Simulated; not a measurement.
## Quasiparticle gap of ZrSe2 (2H monolayer)

Aim: the quasiparticle gap of ZrSe2 (2H monolayer), starting from PBE.

Program: an electronic-structure code. Level of theory: PBE, then G0W0 on it, plane waves, PAW. Results are calculated unless marked as measured.

**1. The structure**

The cell holds 3 atoms: 1 Zr and 2 Se. Its edges and angles: a = 3.860 Å, b = 3.860 Å, c = 34.700 Å, α = 90.0°, β = 90.0°, γ = 120.0°. Vacuum lies along c.

The start is a generated structure, not a measured one. The Coulomb interaction is cut off across the vacuum.

**2. Relaxation**

The structure is relaxed first.

This step: DFT, PBE, plane waves, PAW; PAW set soft_1.

Input file input.yaml:

```yaml
crystal:
  lattice:
    - [3.85954778, 0.0, 0.0]
    - [-1.92977389, 3.3424664246, 0.0]
    - [0.0, 0.0, 34.7]
  atoms:
    - { symbol: Zr, position: [0.3333333333, 0.6666666667, 0.5] }
    - { symbol: Se, position: [0.6666666667, 0.3333333333, 0.5542993856] }
    - { symbol: Se, position: [0.6666666667, 0.3333333333, 0.4457006144] }
  periodic: [true, true, false]
kpoints:
  mp_grid: { grid: [6, 6, 1] }
hamiltonian:
  xc: pbe
  pseudopotentials: { kind: paw, paw: { folder: soft_1 } }
scf:
  occupations: { method: fermi_dirac, width: 0.02 }
relax:
  f_tol: 0.01
  max_steps: 100
  cell: {}
```

Launch:

```
$ dft run input.yaml --threads 4 --pin off --max-ram 17510MiB --backend cpu --events-out ev --progress --plain --runs-dir out
```

Numbers of over 12 decimals in the logs are rounded to 6 here.

Log:

```text
Engine: dft, aarch64-unknown-linux-gnu
Pseudopotentials: kind: paw
Pseudopotential: Zr, paw, valence charge 12, recommended cutoff 420 eV (normal), soft_1/Zr.paw
Pseudopotential: Se, paw, valence charge 16, recommended cutoff 420 eV (normal), soft_1/Se.paw
Functional definition: PBE
  parameter kappa = 0.804
  parameter beta = 0.066725
  exchange = pbe_x(kappa = kappa, mu = beta*pi^2/3)
  correlation = pbe_c(beta = beta)
Crystal: 3 atoms, lattice volume = 447.644 Å³
Basis set: ecut = 420 eV, 8839 PW (Γ), exchange–correlation on 54×54×480 points (8 copies of the dense FFT grid, shifted against one another)
Bands: 27, of which v1, the nominal top of the filled ones, is band 22 counted from 1 (21 counted from 0)
Symmetry: 12 space group operations
Space group: P-6m2 (ITA 187), of the structure as read, at distance tolerance 7.6e-5 Å
k-points: 7 of 36 (time reversal used)
Non-local potential: Zr, projectors of the file, l = 0: 3, l = 1: 2, l = 2: 2, l = 3: 1
Non-local potential: Se, projectors of the file, l = 0: 2, l = 1: 2, l = 2: 3, l = 3: 1
PAW form: soft (Blöchl's): semilocal exchange-correlation on the pseudo side does not see the compensation charge
PAW one-centre angular grid: Zr, 590 points (default); XC on 64 Gauss nodes
PAW one-centre angular grid: Se, 590 points (default); XC on 64 Gauss nodes
Initial density: superposition of atomic densities (neutral atoms: chi_scale 0, normalization atom)
Initial wavefunctions: pseudopotential atomic-orbital guess
Functional: x = pbe(κ = 0.804, μ = 0.219515), c = pbe(β = 0.066725)
SCF iter   1: F=—  HF=-15125.697577 eV  |F-HF|=—  |Δ(HF+E_count)|=         —  Δρ=1.80e-2  dr2=3.44e0  ethr=3.10e-3  ⟨swp⟩=13.9  Hψ=1128  notcnv=0
preconditioner: auto → Resta (q_TF=auto, 1.853 Å⁻¹)  ε∞=1.9  [insulator: Δε(μ)=1.370 eV  Ē_g=7.510 eV  σ=0.020 eV  W_gap=1.00  n_scr=20 (ndim 8)  ℏωp=7.0 eV  f_vac=0.778  D(μ)=0.00/eV (n_scr^D=0)  ε∞_Penn≈1.9  vacuum switching on, ρ_ref=4.1e-3 e/Å³]
SCF iter   2: F=—  HF=-15125.558201 eV  |F-HF|=—  |Δ(HF+E_count)|=   1.39e-1  Δρ=1.65e-2  dr2=4.97e0  ethr=3.10e-3  ⟨swp⟩=4.7  Hψ=458  notcnv=0  defer=7
SCF iter   3: F=—  HF=-15125.036705 eV  |F-HF|=—  |Δ(HF+E_count)|=   5.21e-1  Δρ=6.79e-3  dr2=3.53e-1  ethr=3.10e-3  ⟨swp⟩=3.0  Hψ=317  notcnv=0  defer=7
SCF iter   4: F=—  HF=-15124.990965 eV  |F-HF|=—  |Δ(HF+E_count)|=   4.57e-2  Δρ=1.89e-3  dr2=1.43e-2  ethr=8.01e-4  ⟨swp⟩=3.1  Hψ=308  notcnv=0  defer=5
SCF iter   5: F=—  HF=-15124.993945 eV  |F-HF|=—  |Δ(HF+E_count)|=   2.98e-3  Δρ=5.31e-4  dr2=1.54e-3  ethr=3.25e-5  ⟨swp⟩=3.0  Hψ=410  notcnv=0  defer=5
SCF iter   6: F=—  HF=-15124.994128 eV  |F-HF|=—  |Δ(HF+E_count)|=   1.83e-4  Δρ=2.76e-4  dr2=7.55e-4  ethr=3.50e-6  ⟨swp⟩=3.0  Hψ=403  notcnv=0  defer=5
SCF iter   7: F=—  HF=-15124.993923 eV  |F-HF|=—  |Δ(HF+E_count)|=   2.05e-4  Δρ=9.54e-5  dr2=9.54e-5  ethr=1.71e-6  ⟨swp⟩=3.4  Hψ=376  notcnv=0  defer=5
SCF iter   8: F=—  HF=-15124.993939 eV  |F-HF|=—  |Δ(HF+E_count)|=   1.62e-5  Δρ=8.38e-6  dr2=3.42e-7  ethr=2.17e-7  ⟨swp⟩=3.1  Hψ=374  notcnv=0  defer=5
SCF iter   9: F=-15124.993939 eV  HF=-15124.993939 eV  |F-HF|=9.36e-9  |Δ(HF+E_count)|=   1.22e-7  Δρ=2.28e-6  dr2=2.71e-8  ethr=2.27e-10  ⟨swp⟩=7.3  Hψ=850  notcnv=0
SCF 1 converged in 9 iterations: F = -15124.993939 eV  dr2 = 2.71e-8
  greatest PAW one-centre occupation: 1.000 electrons in one spin orbital (limit 2), on the Se atom at site 2 (counted from 0), in its partial waves of l = 2
relax step   1: F+E_penalty+E_count = -15124.99393916 eV  Δ(F+E_penalty+E_count) = +0.000e0 eV  max|allowed force component| = 2.223e0 eV/Å  Δτ_max = 0.0000 Å  P = -5.473 N/m  Ω = 447.644 Å³  fix = [c, alpha, beta]  reactions: c +0.000 N/m  (9 SCF iters, dr2 threshold 1.00e-7 eV, accepted)
[...]
relax step   2: F+E_penalty+E_count = -15125.57668825 eV  Δ(F+E_penalty+E_count) = -5.827e-1 eV  max|allowed force component| = 3.828e-1 eV/Å  Δτ_max = 0.1966 Å  P = -3.486 N/m  Ω = 442.472 Å³  energy of the carried Pulay correction = +3.365e-5 eV  fix = [c, alpha, beta]  reactions: c +0.000 N/m  (7 SCF iters, dr2 threshold 3.00e-7 eV, accepted)
[...]
relax step   3: F+E_penalty+E_count = -15125.66714514 eV  Δ(F+E_penalty+E_count) = -9.046e-2 eV  max|allowed force component| = 2.423e-1 eV/Å  Δτ_max = 0.0259 Å  P = -0.380 N/m  Ω = 418.749 Å³  energy of the carried Pulay correction = +1.931e-4 eV  fix = [c, alpha, beta]  reactions: c +0.000 N/m  (7 SCF iters, dr2 threshold 3.00e-7 eV, accepted)
[...]
relax step   4: F+E_penalty+E_count = -15125.67537503 eV  Δ(F+E_penalty+E_count) = -8.230e-3 eV  max|allowed force component| = 2.105e-2 eV/Å  Δτ_max = 0.0283 Å  P = +0.066 N/m  Ω = 412.030 Å³  energy of the carried Pulay correction = +2.399e-4 eV  fix = [c, alpha, beta]  reactions: c +0.000 N/m  (6 SCF iters, dr2 threshold 3.00e-7 eV, accepted)
[...]
relax step   5: F+E_penalty+E_count = -15125.67546932 eV  Δ(F+E_penalty+E_count) = -9.430e-5 eV  max|allowed force component| = 7.901e-4 eV/Å  Δτ_max = 0.0025 Å  P = -0.004 N/m  Ω = 412.836 Å³  energy of the carried Pulay correction = +2.343e-4 eV  fix = [c, alpha, beta]  reactions: c +0.000 N/m  (5 SCF iters, dr2 threshold 2.77e-8 eV, accepted)
[...]
relax step   6: F+E_penalty+E_count = -15125.67515861 eV  Δ(F+E_penalty+E_count) = +3.107e-4 eV  max|allowed force component| = 6.617e-4 eV/Å  Δτ_max = 0.0000 Å  P = -0.003 N/m  Ω = 412.836 Å³  fix = [c, alpha, beta]  reactions: c +0.000 N/m  stress off target by 3.01e-3 N/m on what of the cell is left free  SCF on the basis re-selected at this cell (its energy is not comparable with the rows above)  (7 SCF iters)
basis re-selected at this cell: Δ(F+E_penalty+E_count) = +3.107e-4 eV, ΔP = +0.001 N/m vs the last step (what re-selecting the basis moved, of the pressure what is left beyond the Pulay correction that the steps carried, after the strain that the cell walked since its last selection, with what the two solves' SCF thresholds leave and, on support functions, any second-order correction that the steps lacked; it is no measure of the basis error at this ecutwfc). The dense FFT grid was sized anew with the basis: this SCF ran on 25×25×240 points, the steps before it on 27×27×240, so part of this shift can come from that change (see relax.cell in the input reference). [rest of the remark cut]
SCF converged after 7 iterations
Free energy (F): -15125.675159 eV
Harris-Foulkes:  -15125.675159 eV  (|F-HF|=1.26e-10)
Internal energy: -15125.675159 eV  (E = F + TS)
E sigma→0 (E₀):  -15125.675159 eV
Fermi energy:    -5.922688 eV
--- Per-component energies (eV) ---
  E_band       = -1527.643689
  E_kinetic    = 536.747481
  E_local      = -108060.626052  (includes V_loc(G=0)·N_el)
  E_nonlocal   = -635.448236
  E_hartree    = 53732.947951
  E_xc         = -325.373374
  E_vxc        = -364.042168  (∫ρ·V_xc dr)
  E_paw        = -7223.625692  (= ΣΔE_a)
  E_vpaw       = -470.170374  (= ΣTr[D̂ρ^β])
  E_aug_tail   = -0.000764  (compensation charges beyond the density's cutoff)
  E_ewald      = 46849.703526
  E_smearing   = -0.000000  (= −TS)
  E_closure    = -0.000000  (closes the sum)
  Σ components = -15125.675159   (vs F -15125.675159, Δ=0.00e0)
--- Forces (eV/Å), atoms counted from 1 ---
  atom   1  Zr    -0.00000000     0.00000000     0.00000000
  atom   2  Se    -0.00000000    -0.00000000    -0.00066165
  atom   3  Se    -0.00000000    -0.00000000     0.00066165
  max |Σ_I F_I| component: 1.97e-17 eV/Å
--- 2D stress c σ (N/m, compression-positive) ---
       -0.003013      -0.000000      -0.000000
        0.000000      -0.003013       0.000000
        0.000000       0.000000       0.000000
  P = ½ c Tr σ = -0.0030 N/m
--- Relaxed structure (5 steps of the walk, 5 accepted, 1 SCFs on fresh bases) ---
  F+E_penalty+E_count = -15125.67515861 eV   max|allowed force component| = 6.617e-4 eV/Å   (the final SCF, on the basis selected at the relaxed cell)
  cell:  # Å, volume = 412.8357 Å³
    - [3.706454, 0, 0.0]
    - [-1.853227, 3.209883, 0.0]
    - [0.0, 0.0, 34.7]
  atoms:
    - { symbol: Zr, position: [0.333333, 0.666667, 0.500000] }
    - { symbol: Se, position: [0.666667, 0.333333, 0.548631] }
    - { symbol: Se, position: [0.666667, 0.333333, 0.451369] }
```

Wall time 8.6 s (4 threads of Arm Neoverse V2, shared host); peak memory 0.68 GiB; 32 s of CPU time.

Relaxation path:

```tsv
step	energy less that of the first step (eV)	largest force component (eV/Å)	volume (Å³)
1	0.0000	2.2228	447.64
2	-0.5827	0.3828	442.47
3	-0.6732	0.2423	418.75
4	-0.6814	0.0210	412.03
5	-0.6815	0.0008	412.84
6*	-0.6812	0.0007	412.84
```

Relaxation steps marked * repeat the geometry before them on a plane-wave basis chosen anew for their cell, so energy and pressure can jump there.

The run keeps the 12 symmetry operations that it works with, so distortions that break them were not tested.

```tsv
cell as run	before	after	change
a (Å)	3.860	3.706	-4.0 %
b (Å)	3.860	3.706	-4.0 %
```

The atoms that moved most (Å, along periodic axes as changes of fractional coordinates times the final cell, across vacuum about the mean position):

```tsv
atom	dx	dy	dz	length
Se3	0.000	0.000	0.197	0.197
Se2	0.000	0.000	-0.197	0.197
```

The relaxed structure:

```
Zr Se
1.0
     3.70645    0.00000    0.00000
    -1.85323    3.20988    0.00000
     0.00000    0.00000   34.70000
Zr Se
1 2
Direct
  0.33333 0.66667 0.50000
  0.66667 0.33333 0.54863
  0.66667 0.33333 0.45137
```

**3. Bands along the symmetry lines**

Levels along a band path and on the mesh show where this functional puts the band edges.

The cell differs from the one that the last finished run ended in (c 34.700 → 29.900 Å).

Input file input.yaml:

```yaml
crystal:
  lattice:
    - [3.706453634, 0.0, 0.0]
    - [-1.853226817, 3.209883005, 0.0]
    - [0.0, 0.0, 29.9]
  atoms:
    - { symbol: Zr, position: [0.3333333333, 0.6666666667, 0.5] }
    - { symbol: Se, position: [0.6666666667, 0.3333333333, 0.5564375631] }
    - { symbol: Se, position: [0.6666666667, 0.3333333333, 0.4435624369] }
  periodic: [true, true, false]
kpoints:
  mp_grid: { grid: [6, 6, 1] }
  band_path:
    path:
      - [0, 0, 0]
      - [0.5, 0, 0]
      - [0.3333333333333, 0.3333333333333, 0]
      - [0, 0, 0]
    npoints: 10
hamiltonian:
  xc: pbe
  pseudopotentials: { kind: paw, paw: { folder: soft_1 } }
scf:
  occupations: { method: fermi_dirac, width: 0.02 }
  n_extra_bands: 5
output:
  eigenvalues: true
  forces: true
  stress: true
  write_density: true
  write_potential: true
  elf: true
  volumetric_format: npy
```

Log:

```text
[...]
Crystal: 3 atoms, lattice volume = 355.729 Å³
Basis set: ecut = 420 eV, 6999 PW (Γ), exchange–correlation on 50×50×400 points (8 copies of the dense FFT grid, shifted against one another)
Bands: 27, of which v1, the nominal top of the filled ones, is band 22 counted from 1 (21 counted from 0)
Symmetry: 12 space group operations
[...]
k-points: 7 of 36 (time reversal used)
[...]
SCF iter   1: F=—  HF=-15126.159667 eV  |F-HF|=—  |Δ(HF+E_count)|=         —  Δρ=1.80e-2  dr2=1.83e0  ethr=3.10e-3  ⟨swp⟩=13.3  Hψ=1179  notcnv=0
[...]
SCF iter   8: F=-15125.675162 eV  HF=-15125.675162 eV  |F-HF|=2.72e-9  |Δ(HF+E_count)|=   2.68e-7  Δρ=5.91e-6  dr2=7.56e-8  ethr=2.27e-10  ⟨swp⟩=22.3  Hψ=2007  notcnv=0
SCF 1 converged in 8 iterations: F = -15125.675162 eV  dr2 = 7.56e-8
[...]
NSCF: frozen V_eff on 31 k-points
SCF converged after 8 iterations
Free energy (F): -15125.675162 eV
[...]
Internal energy: -15125.675162 eV  (E = F + TS)
E sigma→0 (E₀):  -15125.675162 eV
Fermi energy:    -5.922476 eV
[...]
--- Forces (eV/Å), atoms counted from 1 ---
  atom   1  Zr     0.00000000    -0.00000000    -0.00000000
  atom   2  Se     0.00000000    -0.00000000    -0.00069336
  atom   3  Se     0.00000000    -0.00000000     0.00069336
  max |Σ_I F_I| component: 7.63e-17 eV/Å
--- 2D stress c σ (N/m, compression-positive) ---
       -0.002934       0.000000       0.000000
        0.000000      -0.002934       0.000000
        0.000000       0.000000       0.000000
  P = ½ c Tr σ = -0.0029 N/m
--- Band table (eV; the first three rows and the last of 7) ---
  k-point 0: bands = [... 18 lower, -7.4938, -6.6790, -6.6003, -6.6003, -4.2903, -2.7575, -2.7575, -2.6267, ... 1 higher]
  k-point 1: bands = [... 18 lower, -7.5617, -7.2824, -7.0136, -6.3892, -4.7492, -2.8733, -2.8367, -2.8148, ... 1 higher]
  k-point 2: bands = [... 18 lower, -8.6397, -7.6268, -6.8844, -6.6372, -5.4702, -2.9096, -2.6155, -2.2528, ... 1 higher]
  k-point 6: bands = [... 18 lower, -8.7587, -8.5635, -7.7989, -6.9168, -4.8085, -3.5147, -1.8066, -1.7622, ... 1 higher]
```

Wall time 3.9 s (4 threads); peak memory 0.64 GiB; 15 s of CPU time.

Numbers from this step:

```yaml
filled_bands: 22
gap: 0.7959 eV
valence_top_at: k = (0.100, 0.100, 0.000)
conduction_bottom_at: k = (0.400, 0.000, 0.000)
least_direct_gap: 1.096 eV
cell_height: 29.9 Å
thickness_between_outer_atoms: 3.375 Å
ionisation_potential_top_face: 6.308 eV
electron_affinity_top_face: 5.512 eV
```

Over mesh and path the gap is 0.796 eV, from k = (0.100, 0.100, 0.000) to k = (0.400, 0.000, 0.000). The least direct gap found is 1.096 eV, at k = (0.167, 0.167, 0.000). On the 6×6×1 mesh alone the same run gives 0.909 eV, so that mesh misses an edge of PBE: 0.909 − 0.796 = +0.113 eV.

Electronic bands along the path, in eV, zero at the top of the highest nominally filled band:

```tsv
point	band 19	band 20	band 21	band 22	band 23	band 24	band 25	band 26
Γ	-1.19	-0.37	-0.29	-0.29	2.02	3.55	3.55	3.68
halfway	-1.82	-1.04	-0.77	-0.21	1.12	3.40	3.55	3.69
M	-2.41	-1.57	-0.42	-0.41	0.85	3.53	3.85	4.43
halfway	-2.36	-1.57	-1.32	-0.47	1.15	3.29	4.08	4.61
K	-2.45	-2.26	-1.49	-0.61	1.50	2.79	4.50	4.55
halfway	-1.99	-1.43	-0.93	-0.07	1.02	3.27	3.64	3.68
Γ	-1.19	-0.37	-0.29	-0.29	2.02	3.55	3.55	3.68
```

Electrostatic potential energy in the ca plane at fractional y = 0.333, with atoms of Se within 0.2 Å of it. With pseudopotentials it is smooth inside the atoms' cores, unlike the true potential.

Ten even steps from '0' (-21 eV) to '9' (0 eV), each cell a mean:
```
99999999999999999863236666664236899999999999
99999999999999999710102677620101699999999999
99999999999999998406940588604970489999999999
99999999999999998407950588604970489999999999
99999999999999999611302677620311699999999999
99999999999999999852125666653125899999999999
99999999999999999987776544567778999999999999
99999999999999999999886422468899999999999999
99999999999999999999886422468899999999999999
99999999999999999988777544567788999999999999
```
Columns run along c (16.0 Å, from fractional 0.20 to 0.74 of the cell; values clipped at the 3rd and 97th percentile), rows up along a (3.7 Å). Atoms in or near the plane, at fractional coordinates: Se at (0.56, 0.67), Se at (0.44, 0.67).

ELF in the ca plane at fractional y = 0.333, with atoms of Se within 0.2 Å of it. It is the smooth field of the valence electrons, not physical close to the nuclei.

Ten even steps from '0' (0.00) to '9' (0.87), each cell a mean:
```
00000000000000146888888411488888864200000000
00000000000001368998788632688789986410000000
00000000000002479995247633674249997520000000
00000000000002579994147633674149997520000000
00000000000001468997678632687679986410000000
00000000000000246888888521488888874200000000
00000000000000012466775211256766431000000000
00000000000000000012221122112221000000000000
00000000000000000011221122112211000000000000
00000000000000002356664211146665321000000000
```
Columns run along c (16.0 Å, from fractional 0.20 to 0.74 of the cell), rows up along a (3.7 Å). Atoms in or near the plane, at fractional coordinates: Se at (0.56, 0.67), Se at (0.44, 0.67).

[end of part 1 of 2]

[Paths, hosts, dates, memory and timing lines, banners, echoed tables and standing remarks are left out of the program output.]

[Logs are printed without paths, hosts, clocks, repeated set-up lines and the standing remarks that a program may print on its own settings, such as how far it seeks lower states.]

[Runs of the session that timed out or met a known fault of the program may be left out.]

[Cells called generated may have been cut or substituted from an entry of the Crystallography Open Database or the Materials Project.]

[Hosts, paths, dates, database ids (printed as entryN), source tags and the programs' standing remarks are cut or masked in the printed files.]
